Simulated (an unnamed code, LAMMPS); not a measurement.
# Site preference of N in place of O in glassy 63ZnO-37GeO2 (mol %) (102 atoms), part 2 of 3

At which site of glassy 63ZnO-37GeO2 (mol %) (102 atoms) does N in place of O cost least, and what about the site decides it?

unnamed code; Kohn-Sham DFT, PBE, PAW (set soft_2), plane waves.

The cell: 27 Zn, 16 Ge and 59 O. The quench rate of 50 K/ps is orders of magnitude faster than experiment. The network of bonds at the start is that of the classical potential that made the cell. The Brillouin zone is sampled at Γ only, in a cell whose shortest periodic width is 11 Å.

So far. Step 2 (Single point at the start): The r.m.s. force at the start is 0.83 eV/Å. Step 3 (Relaxation): The relaxation converged after 17 steps, 6.74 eV below its start, with a largest force component of 0.018 eV/Å.

## Step 4: Single point at the relaxed geometry

The electronic structure is read at the final geometry, in a run of its own.

The input, input.yaml:

```yaml
crystal:
  lattice:
    - [11.17787, 0.0, 0.0]
    - [0.0, 11.17787, 0.0]
    - [0.0, 0.0, 11.17787]
  atoms:
    - { symbol: Zn, position: [0.41563, 0.31271, 0.25007] }
    - { symbol: Zn, position: [0.50801, 0.79746, 0.32701] }
    - { symbol: Zn, position: [0.71944, 0.4868, 0.05823] }
    - { symbol: Zn, position: [0.81149, 0.07719, 0.48971] }
    - { symbol: Zn, position: [0.40957, 0.17778, 0.49371] }
    - { symbol: Zn, position: [0.48887, 0.3155, 0.99429] }
    [... 90 atom lines left out ...]
    - { symbol: O, position: [0.84422, 0.06999, 0.85693] }
    - { symbol: O, position: [0.42392, 0.49047, 0.26737] }
    - { symbol: O, position: [0.44946, 0.05289, 0.59515] }
    - { symbol: O, position: [0.96572, 0.78349, 0.55041] }
    - { symbol: O, position: [0.22883, 0.72036, 0.62722] }
    - { symbol: O, position: [0.7541, 0.65466, 0.64622] }
kpoints:
  mp_grid: { grid: [1, 1, 1] }
hamiltonian:
  xc: pbe
scf:
  occupations: { method: gaussian, width: 0.025 }
output:
  forces: true
  stress: true
  populations: true
  dos:
    method: { smearing: { sigma: 0.08 } }
    de: 0.1
    projected: { site_lists: { Ge: [Ge], O: [O], Zn: [Zn] } }
  eigenvalues: true
  write_density: true
  write_potential: true
  volumetric_format: npy
```

Launch:

```console
$ dft run input.yaml --threads 4 --pin off --max-ram 8192MiB --backend cpu --events-out ev --progress --plain --runs-dir out
```

Numbers of over 12 decimals in the logs are rounded to 6 here.

The log of the run:

```text
[...]
Crystal: 102 atoms, lattice volume = 1396.616 Å³
Basis set: ecut = 420 eV, 27201 PW (Γ), exchange–correlation on 150×150×150 points (8 copies of the dense FFT grid, shifted against one another)
Bands: 553, of which v1, the nominal top of the filled ones, is band 451 counted from 1 (450 counted from 0)
Symmetry: 1 space group operations
[...]
k-points: 1
[...]
SCF iter   1: F=—  HF=-191809.342804 eV  |F-HF|=—  |Δ(HF+E_count)|=         —  Δρ=2.55e-3  dr2=1.21e-1  ethr=1.77e-3  ⟨swp⟩=6.0  Hψ=2070  notcnv=0  defer=53
[...]
SCF iter  10: F=-191809.334139 eV  HF=-191809.334139 eV  |F-HF|=2.06e-8  |Δ(HF+E_count)|=   1.04e-7  Δρ=2.07e-6  dr2=6.13e-8  ethr=1.11e-11  ⟨swp⟩=14.0  Hψ=4121  notcnv=0
SCF 1 converged in 10 iterations: F = -191809.334139 eV  dr2 = 6.13e-8
[...]
SCF converged after 10 iterations
Free energy (F): -191809.334139 eV
[...]
Internal energy: -191809.334139 eV  (E = F + TS)
E sigma→0 (E₀):  -191809.334139 eV
Fermi energy:    5.969306 eV
[...]
--- Forces (eV/Å), atoms counted from 1 ---
  atom   1  Zn     0.00183880    -0.00576767    -0.00834664
  atom   2  Zn    -0.00249998     0.00425159    -0.00445929
  atom   3  Zn     0.01450798    -0.01001610     0.00268059
  atom   4  Zn    -0.00061402     0.00343072     0.00250244
  atom   5  Zn    -0.00315775    -0.00270410     0.00195453
  atom   6  Zn    -0.01004412    -0.00566818     0.00070059
  atom   7  Zn    -0.00271383     0.00184598    -0.00169395
  atom   8  Zn     0.00332807    -0.00545044    -0.00211757
  atom   9  Zn     0.00155239     0.00758474     0.00122718
  atom  10  Zn     0.00019534     0.00296042    -0.00208587
  atom  11  Zn     0.00704710    -0.00099965    -0.00299259
  atom  12  Zn    -0.00414010     0.00212481     0.00144893
  atom  13  Zn    -0.00341415     0.00549558    -0.00086386
  atom  14  Zn    -0.00184009    -0.00381727    -0.00352925
[...]
atom 101  O     -0.00107998     0.00297086     0.00306445
  atom 102  O      0.00088256    -0.00051989    -0.00107678
  max |Σ_I F_I| component: 9.23e-5 eV/Å
--- Stress (GPa, compression-positive) ---
       -0.445125      -0.175197       0.299759
       -0.175197       0.693408       0.084028
        0.299759       0.084028       1.430321
  P = ⅓ Tr σ = 0.5595 GPa (5.595 kbar)
--- Band table (eV) ---
[...]
--- Löwdin populations: 102 sites ---
  site symbol       q [e]
     0     Zn     10.5758
     1     Zn     10.5266
     2     Zn     10.5220
[...]
101      O      7.2227
  spilling = 0.007042 (of n_electrons = 902.000000)
```

Elapsed: 32 s, on 4 threads of Intel Xeon Platinum 8488C (Sapphire Rapids), shared host; peak memory 2.4 GiB.

Read from the output:

```yaml
free_energy: -191809.3341 eV
free_energy_per_atom: -1880.4837 eV/atom
scf_cycles: 10
pressure: 0.5595 GPa
r_m_s_force_component: 0.00443 eV/Å
longest_force: 0.02276 eV/Å
fermi_energy: 5.969 eV
spacing_of_highest_filled_and_lowest_empty_level: 1.079 eV
spilling_of_the_projection: 0.007042
```

## Step 5: N on a site of O, site O49

The site has 2 bonded neighbours (Ge2) at 1.76 Å on average, by cutoffs that count no bonds between two metal atoms or like ions. The change is made in the relaxed cell and the atoms are relaxed again, with spin allowed.

The input, input.yaml:

```yaml
crystal:
  lattice:
    - [11.17787, 0.0, 0.0]
    - [0.0, 11.17787, 0.0]
    - [0.0, 0.0, 11.17787]
  atoms:
    [... atom lines 1 to 45 left out ...]
    - { symbol: O, position: [0.95467, 0.9032, 0.0193] }
    - { symbol: O, position: [0.2238, 0.55234, 0.43254] }
    - { symbol: O, position: [0.87933, 0.64378, 0.02009] }
    - { symbol: "N", position: [0.56779, 0.83841, 0.95041], spin: 0.6 }
    - { symbol: O, position: [0.34067, 0.97474, 0.86963] }
    - { symbol: O, position: [0.15609, 0.1274, 0.97817] }
    - { symbol: O, position: [0.12933, 0.65417, 0.92952] }
    [... atom lines 53 to 102 left out ...]
magnetization:
  spin_polarized: true
kpoints:
  mp_grid: { grid: [1, 1, 1] }
hamiltonian:
  xc: pbe
scf:
  occupations: { method: fermi_dirac, width: 0.025 }
  lower_state_search: "off"
output:
  forces: true
  eigenvalues: true
relax:
  f_tol: 0.05
  max_steps: 90
```

The log of the run:

```text
[...]
Crystal: 102 atoms, lattice volume = 1396.616 Å³
Basis set: ecut = 420 eV, 27201 PW (Γ), exchange–correlation on 150×150×150 points (8 copies of the dense FFT grid, shifted against one another)
Bands: 554, of which v1, the nominal top of the filled ones, is band 451 counted from 1 (450 counted from 0)
Symmetry: 1 space group operations
[...]
k-points: 1
[...]
Starting moments: Σ|m| = 1.8 μB on 3 of 102 sites
[...]
SCF iter   1: F=—  HF=-191656.655871 eV  |F-HF|=—  |Δ(HF+E_count)|=         —  Δρ=5.27e-2 (↑4.89e-2 ↓5.27e-2)  dr2=1.13e2  dr2_m=1.64e0  M=0.044 μB ∫|m|=0.209 μB  β_m=0.30  ethr=3.10e-3  ⟨swp⟩=6.0  Hψ=4550  notcnv=0
[...]
spin=Collinear: Resta preconditioning applied to the charge; magnetization (m = ρ↑ − ρ↓) channel mixes plain (no charge-response kernel on spin).
SCF iter   2: F=—  HF=-191634.309173 eV  |F-HF|=—  |Δ(HF+E_count)|=    2.23e1  Δρ=3.07e-2 (↑2.82e-2 ↓3.07e-2)  dr2=3.60e1  dr2_m=9.99e-1  M=0.999 μB ∫|m|=1.049 μB  β_m=0.30  ethr=3.10e-3  ⟨swp⟩=2.0  Hψ=1916  notcnv=0  defer=192
SCF iter   3: F=—  HF=-191625.758499 eV  |F-HF|=—  |Δ(HF+E_count)|=    8.55e0  Δρ=1.48e-2 (↑1.31e-2 ↓1.48e-2)  dr2=7.55e0  dr2_m=5.04e-1  M=1.000 μB ∫|m|=1.054 μB  β_m=0.30  ethr=3.10e-3  ⟨swp⟩=3.0  Hψ=1935  notcnv=0  defer=192
[...]
SCF iter   7: F=—  HF=-191623.909391 eV  |F-HF|=—  |Δ(HF+E_count)|=   3.67e-2  Δρ=1.86e-3 (↑1.74e-3 ↓1.86e-3)  dr2=1.13e-2  dr2_m=3.83e-2  M=0.993 μB ∫|m|=1.080 μB  β_m=0.30  ethr=1.12e-5  ⟨swp⟩=2.0  Hψ=1556  notcnv=0  defer=192
[...]
spin-set hold released at iteration 7 (site moments contracting): the magnetisation degrees of freedom join the quasi-Newton model from the next iteration; the mixer history was flushed
SCF iter   8: F=—  HF=-191623.920917 eV  |F-HF|=—  |Δ(HF+E_count)|=   1.15e-2  Δρ=1.46e-3 (↑1.26e-3 ↓1.46e-3)  dr2=8.65e-3  dr2_m=2.18e-2  M=0.997 μB ∫|m|=1.090 μB  β_m=0.65  ethr=1.26e-6  ⟨swp⟩=2.0  Hψ=1527  notcnv=0  defer=192
[...]
SCF iter  12: F=-191623.943326 eV  HF=-191623.943304 eV  |F-HF|=2.16e-5  |Δ(HF+E_count)|=   9.07e-5  Δρ=2.37e-5 (↑2.36e-5 ↓2.37e-5)  dr2=4.41e-5  dr2_m=6.33e-7  M=0.999 μB ∫|m|=1.116 μB  ethr=6.94e-9  ⟨swp⟩=11.0  Hψ=5181  notcnv=0
SCF 1 converged in 12 iterations: F = -191623.943326 eV  dr2 = 4.41e-5
[...]
relax step   1: F+E_penalty+E_count = -191623.94332569 eV  Δ(F+E_penalty+E_count) = +0.000e0 eV  max|allowed force component| = 1.138e0 eV/Å  Δτ_max = 0.0000 Å  (12 SCF iters, dr2 threshold 6.25e-5 eV, accepted)
[...]
relax step   2: F+E_penalty+E_count = -191624.01950751 eV  Δ(F+E_penalty+E_count) = -7.618e-2 eV  max|allowed force component| = 6.290e-1 eV/Å  Δτ_max = 0.0356 Å  (5 SCF iters, dr2 threshold 8.09e-5 eV, accepted)
[...]
relax step   3: F+E_penalty+E_count = -191624.07042066 eV  Δ(F+E_penalty+E_count) = -5.091e-2 eV  max|allowed force component| = 1.248e-1 eV/Å  Δτ_max = 0.0802 Å  (7 SCF iters, dr2 threshold 2.47e-5 eV, accepted)
[...]
relax step   4: F+E_penalty+E_count = -191624.08331114 eV  Δ(F+E_penalty+E_count) = -1.289e-2 eV  max|allowed force component| = 1.393e-1 eV/Å  Δτ_max = 0.0556 Å  (9 SCF iters, accepted)
[...]
relax step   5: F+E_penalty+E_count = -191624.09106822 eV  Δ(F+E_penalty+E_count) = -7.757e-3 eV  max|allowed force component| = 1.501e-1 eV/Å  Δτ_max = 0.1390 Å  (10 SCF iters, accepted)
[...]
relax step   6: F+E_penalty+E_count = -191624.09919806 eV  Δ(F+E_penalty+E_count) = -8.130e-3 eV  max|allowed force component| = 4.011e-2 eV/Å  Δτ_max = 0.0225 Å  (6 SCF iters, dr2 threshold 2.25e-5 eV, accepted)
[...]
relax step   7: F+E_penalty+E_count = -191624.09919932 eV  Δ(F+E_penalty+E_count) = -1.261e-6 eV  max|allowed force component| = 3.988e-2 eV/Å  Δτ_max = 0.0000 Å  (4 SCF iters, accepted)
SCF converged after 4 iterations
Magnetization: 1.0000 μB (451.0000 up, 450.0000 down)
Absolute magnetization: 1.1274 μB (∫|ρ↑−ρ↓|, with the PAW one-centre terms)
[...]
Per-site moments (μB) at R_I (Å): [(0.000172951, 0.787758), (0.00516785, 0.773210), (0.000182346, 0.799007), (-7.041845999222021e-6, 0.757665), (6.52170156979079e-5, 0.764030), [...]
Free energy (F): -191624.099199 eV
[...]
Internal energy: -191624.099194 eV  (E = F + TS)
E sigma→0 (E₀):  -191624.099197 eV
Entropy (-TS):   -0.000005 eV (-0.000 meV/atom)
Fermi energy:    5.729278 eV
[...]
Σ components = -191624.099199   (vs F -191624.099199, Δ=0.00e0)
--- Forces (eV/Å), atoms counted from 1 ---
  atom   1  Zn     0.00666897    -0.00417272     0.00032948
  atom   2  Zn    -0.00641020    -0.00315971    -0.02634760
  atom   3  Zn    -0.01335066     0.00188494     0.00665892
  atom   4  Zn    -0.00537656    -0.00428793    -0.00066200
[...]
atom 102  O      0.01395919    -0.00649637     0.00300332
  max |Σ_I F_I| component: 1.24e-4 eV/Å
--- Band table (eV) ---
[...]
--- Relaxed structure (7 steps of the walk, 7 accepted, 0 SCFs on fresh bases) ---
  F+E_penalty+E_count = -191624.09919932 eV   max|allowed force component| = 3.988e-2 eV/Å
  atoms:
    - { symbol: Zn, position: [0.414468, 0.310624, 0.248813] }
    - { symbol: Zn, position: [0.508209, 0.796201, 0.326175] }
    - { symbol: Zn, position: [0.718801, 0.486921, 0.058383] }
    - { symbol: Zn, position: [0.811453, 0.078471, 0.489876] }
[...]
- { symbol: O, position: [0.753310, 0.656265, 0.647043] }
```

Elapsed: 5.2 min, on 4 threads; peak memory 3.9 GiB; 20 min of CPU time.

The relaxation converged after 7 steps, 0.156 eV below its start, with a largest force component of 0.040 eV/Å.

A closer look about the N atom, after relaxation: 10 atoms, nearest first, numbered in the order of the input, with positions taken from that point.

| atom | x | y | z | distance (Å) | bonds | moment (μB) |
| --- | --- | --- | --- | --- | --- | --- |
| N49 | 0.00 | 0.00 | 0.00 | 0.00 | 2 | 0.57 |
| Ge37 | -1.41 | 0.43 | -1.09 | 1.83 | 4 | 0.00 |
| Ge29 | 0.23 | 0.56 | 1.73 | 1.83 | 5 | 0.00 |
| O85 | -0.88 | -1.02 | 2.31 | 2.67 | 3 | 0.06 |
| O57 | 0.98 | 2.33 | 1.18 | 2.78 | 3 | 0.03 |
| O55 | -2.42 | -1.07 | -0.89 | 2.79 | 3 | 0.02 |
| O79 | 0.11 | 2.41 | -1.50 | 2.84 | 2 | 0.03 |
| O81 | -0.74 | 0.23 | -2.77 | 2.87 | 3 | 0.00 |
| O58 | 1.84 | -0.03 | 2.34 | 2.97 | 3 | 0.00 |
| O93 | 2.78 | -0.02 | -1.54 | 3.18 | 3 | 0.01 |

The column of bonds counts only the pairs O-Zn within 2.50 Å, O-Ge within 2.27 Å, Ge-N within 2.23 Å; other neighbours, such as metal atoms beside each other in a compound, aren't counted, and periodic images can show an atom twice.

The largest move is 0.23 Å, by O79.

## Step 6: N on a site of O, site O45

The site has 4 bonded neighbours (Zn4) at 2.07 Å on average. 

input.yaml, the sections that differ from step 5:

```yaml
crystal:
  lattice:
    - [11.17787, 0.0, 0.0]
    - [0.0, 11.17787, 0.0]
    - [0.0, 0.0, 11.17787]
  atoms:
    [... atom lines 1 to 41 left out ...]
    - { symbol: Ge, position: [0.26629, 0.69998, 0.47397] }
    - { symbol: Ge, position: [0.26312, 0.70161, 0.00223] }
    - { symbol: O, position: [0.24419, 0.3289, 0.2958] }
    - { symbol: "N", position: [0.12992, 0.02249, 0.25808], spin: 0.6 }
    - { symbol: O, position: [0.95467, 0.9032, 0.0193] }
    - { symbol: O, position: [0.2238, 0.55234, 0.43254] }
    - { symbol: O, position: [0.87933, 0.64378, 0.02009] }
    [... atom lines 49 to 102 left out ...]
# magnetization, kpoints, hamiltonian, scf, output, relax: as in step 5
```

The log of the run:

```text
[...]
Crystal: 102 atoms, lattice volume = 1396.616 Å³
Basis set: ecut = 420 eV, 27201 PW (Γ), exchange–correlation on 150×150×150 points (8 copies of the dense FFT grid, shifted against one another)
Bands: 554, of which v1, the nominal top of the filled ones, is band 451 counted from 1 (450 counted from 0)
Symmetry: 1 space group operations
[...]
k-points: 1
[...]
Starting moments: Σ|m| = 3 μB on 5 of 102 sites
[...]
SCF iter   1: F=—  HF=-191655.871053 eV  |F-HF|=—  |Δ(HF+E_count)|=         —  Δρ=5.62e-2 (↑4.66e-2 ↓5.62e-2)  dr2=1.13e2  dr2_m=3.02e0  M=0.001 μB ∫|m|=0.253 μB  β_m=0.30  ethr=3.10e-3  ⟨swp⟩=6.0  Hψ=4352  notcnv=0  defer=34
[...]
spin=Collinear: Kerker preconditioning applied to the charge; magnetization (m = ρ↑ − ρ↓) channel mixes plain (no charge-response kernel on spin).
SCF iter   2: F=—  HF=-191637.459746 eV  |F-HF|=—  |Δ(HF+E_count)|=    1.84e1  Δρ=3.48e-2 (↑2.89e-2 ↓3.48e-2)  dr2=5.27e1  dr2_m=1.48e0  M=0.012 μB ∫|m|=0.211 μB  β_m=0.30  ethr=3.10e-3  ⟨swp⟩=2.0  Hψ=1916  notcnv=0  defer=192
[...]
SCF iter   4: F=—  HF=-191624.717919 eV  |F-HF|=—  |Δ(HF+E_count)|=    2.24e0  Δρ=1.07e-2 (↑8.95e-3 ↓1.07e-2)  dr2=4.80e0  dr2_m=3.90e-1  M=1.000 μB ∫|m|=1.045 μB  β_m=0.30  ethr=1.28e-3  ⟨swp⟩=2.0  Hψ=1916  notcnv=0  defer=192
[...]
SCF iter   8: F=—  HF=-191624.089582 eV  |F-HF|=—  |Δ(HF+E_count)|=   1.53e-2  Δρ=2.11e-3 (↑1.86e-3 ↓2.11e-3)  dr2=6.21e-2  dr2_m=4.30e-2  M=1.000 μB ∫|m|=1.079 μB  β_m=0.30  ethr=3.96e-5  ⟨swp⟩=2.0  Hψ=1738  notcnv=0  defer=192
[...]
SCF iter  14: F=-191624.129468 eV  HF=-191624.129482 eV  |F-HF|=1.33e-5  |Δ(HF+E_count)|=   4.71e-5  Δρ=2.34e-5 (↑2.15e-5 ↓2.34e-5)  dr2=2.81e-5  dr2_m=2.82e-7  M=1.000 μB ∫|m|=1.117 μB  ethr=6.94e-9  ⟨swp⟩=12.0  Hψ=5103  notcnv=0
SCF 1 converged in 14 iterations: F = -191624.129468 eV  dr2 = 2.81e-5
[...]
relax step   1: F+E_penalty+E_count = -191624.12946827 eV  Δ(F+E_penalty+E_count) = +0.000e0 eV  max|allowed force component| = 3.495e-1 eV/Å  Δτ_max = 0.0000 Å  (14 SCF iters, dr2 threshold 6.25e-5 eV, accepted)
[... from here on, the SCF cycles and remarks between the steps are left out ...]
relax step   2: F+E_penalty+E_count = -191624.16862845 eV  Δ(F+E_penalty+E_count) = -3.916e-2 eV  max|allowed force component| = 1.604e-1 eV/Å  Δτ_max = 0.0361 Å  (6 SCF iters, dr2 threshold 7.63e-6 eV, accepted)
relax step   3: F+E_penalty+E_count = -191624.19277642 eV  Δ(F+E_penalty+E_count) = -2.415e-2 eV  max|allowed force component| = 1.457e-1 eV/Å  Δτ_max = 0.0528 Å  (9 SCF iters, accepted)
relax step   4: F+E_penalty+E_count = -191624.20235801 eV  Δ(F+E_penalty+E_count) = -9.582e-3 eV  max|allowed force component| = 1.728e-1 eV/Å  Δτ_max = 0.1301 Å  (9 SCF iters, dr2 threshold 4.47e-6 eV, accepted)
relax step   5: F+E_penalty+E_count = -191624.22111433 eV  Δ(F+E_penalty+E_count) = -1.876e-2 eV  max|allowed force component| = 1.647e-1 eV/Å  Δτ_max = 0.0406 Å  (6 SCF iters, dr2 threshold 2.46e-5 eV, accepted)
relax step   6: F+E_penalty+E_count = -191624.22438086 eV  Δ(F+E_penalty+E_count) = -3.267e-3 eV  max|allowed force component| = 2.265e-1 eV/Å  Δτ_max = 0.0226 Å  (5 SCF iters, dr2 threshold 2.47e-5 eV, accepted)
relax step   7: F+E_penalty+E_count = -191624.21597924 eV  Δ(F+E_penalty+E_count) = +8.402e-3 eV  max|allowed force component| = 1.284e-1 eV/Å  Δτ_max = 0.0658 Å  (6 SCF iters, dr2 threshold 4.66e-5 eV, rejected (line search))
relax step   8: F+E_penalty+E_count = -191624.22934603 eV  Δ(F+E_penalty+E_count) = -4.965e-3 eV  max|allowed force component| = 5.184e-2 eV/Å  Δτ_max = 0.0316 Å  (9 SCF iters, accepted)
relax step   9: F+E_penalty+E_count = -191624.22942964 eV  Δ(F+E_penalty+E_count) = -8.361e-5 eV  max|allowed force component| = 3.454e-2 eV/Å  Δτ_max = 0.0397 Å  (9 SCF iters, accepted)
SCF converged after 9 iterations
Magnetization: 1.0000 μB (451.0000 up, 450.0000 down)
Absolute magnetization: 1.1254 μB (∫|ρ↑−ρ↓|, with the PAW one-centre terms)
[...]
Per-site moments (μB) at R_I (Å): [(0.000625102, 0.787107), (3.53845150263282e-5, 0.774558), (8.796478791376364e-5, 0.799335), (0.000742401, 0.760766), (6.849525718138453e-5, 0.764470), [...]
Free energy (F): -191624.229430 eV
[...]
Internal energy: -191624.229430 eV  (E = F + TS)
E sigma→0 (E₀):  -191624.229430 eV
Entropy (-TS):   -0.000000 eV (-0.000 meV/atom)
Fermi energy:    5.881289 eV
[...]
Σ components = -191624.229430   (vs F -191624.229430, Δ=0.00e0)
--- Forces (eV/Å), atoms counted from 1 ---
  atom   1  Zn     0.00051674    -0.00608813    -0.00284904
  atom   2  Zn    -0.00150415    -0.00356392    -0.00894952
  atom   3  Zn     0.00255711    -0.00309589    -0.00127813
  atom   4  Zn     0.00601555     0.00354452    -0.00313574
[...]
atom 102  O      0.00019651     0.00053804    -0.00369757
  max |Σ_I F_I| component: 8.48e-5 eV/Å
--- Band table (eV) ---
[...]
--- Relaxed structure (9 steps of the walk, 8 accepted, 0 SCFs on fresh bases) ---
  F+E_penalty+E_count = -191624.22942964 eV   max|allowed force component| = 3.454e-2 eV/Å
  atoms:
    - { symbol: Zn, position: [0.417689, 0.315386, 0.251198] }
    - { symbol: Zn, position: [0.507211, 0.798199, 0.326967] }
    - { symbol: Zn, position: [0.719661, 0.486910, 0.058146] }
    - { symbol: Zn, position: [0.814038, 0.075155, 0.490553] }
[...]
- { symbol: O, position: [0.753183, 0.653453, 0.646689] }
```

Run time: 6.5 min. Hardware: 4 threads; peak memory 4 GiB.

The relaxation converged after 9 steps, 0.1000 eV below its start, with a largest force component of 0.035 eV/Å.

The surroundings of the N atom, after relaxation, nearest first, numbered as they follow in the input and with coordinates relative to it.

| atom | x | y | z | distance (Å) | bonds | moment (μB) |
| --- | --- | --- | --- | --- | --- | --- |
| N45 | 0.00 | 0.00 | 0.00 | 0.00 | 3 | 0.58 |
| Zn24 | 0.07 | 1.76 | 0.70 | 1.90 | 4 | 0.03 |
| Zn9 | 0.70 | -1.77 | -0.10 | 1.91 | 3 | 0.02 |
| Zn11 | -1.00 | 0.01 | -1.64 | 1.92 | 4 | 0.02 |
| Zn26 | -1.28 | -1.46 | 2.20 | 2.93 | 4 | 0.01 |
| O59 | 1.07 | -2.26 | -1.86 | 3.12 | 2 | 0.01 |
| O63 | 0.18 | -2.86 | 1.46 | 3.22 | 4 | 0.00 |
| O66 | -1.82 | 2.58 | 0.71 | 3.24 | 3 | 0.00 |
| O51 | 0.08 | 1.07 | -3.06 | 3.24 | 3 | 0.01 |
| O68 | -2.90 | -0.68 | 1.53 | 3.35 | 3 | 0.02 |

The column of bonds counts only the pairs O-Zn within 2.50 Å, O-Ge within 2.27 Å, Zn-N within 2.33 Å; other neighbours, such as metal atoms beside each other in a compound, aren't counted, and periodic images can show an atom twice.

The largest move is 0.25 Å, by N45.

(Continued in part 3 of 3.)

[Logs are printed without paths, hosts, clocks, repeated set-up lines and the standing remarks that a program may print on its own settings, such as how far it seeks lower states.]

[Hosts, paths, dates, database ids (printed as entryN), source tags and the programs' standing remarks are cut or masked in the printed files.]
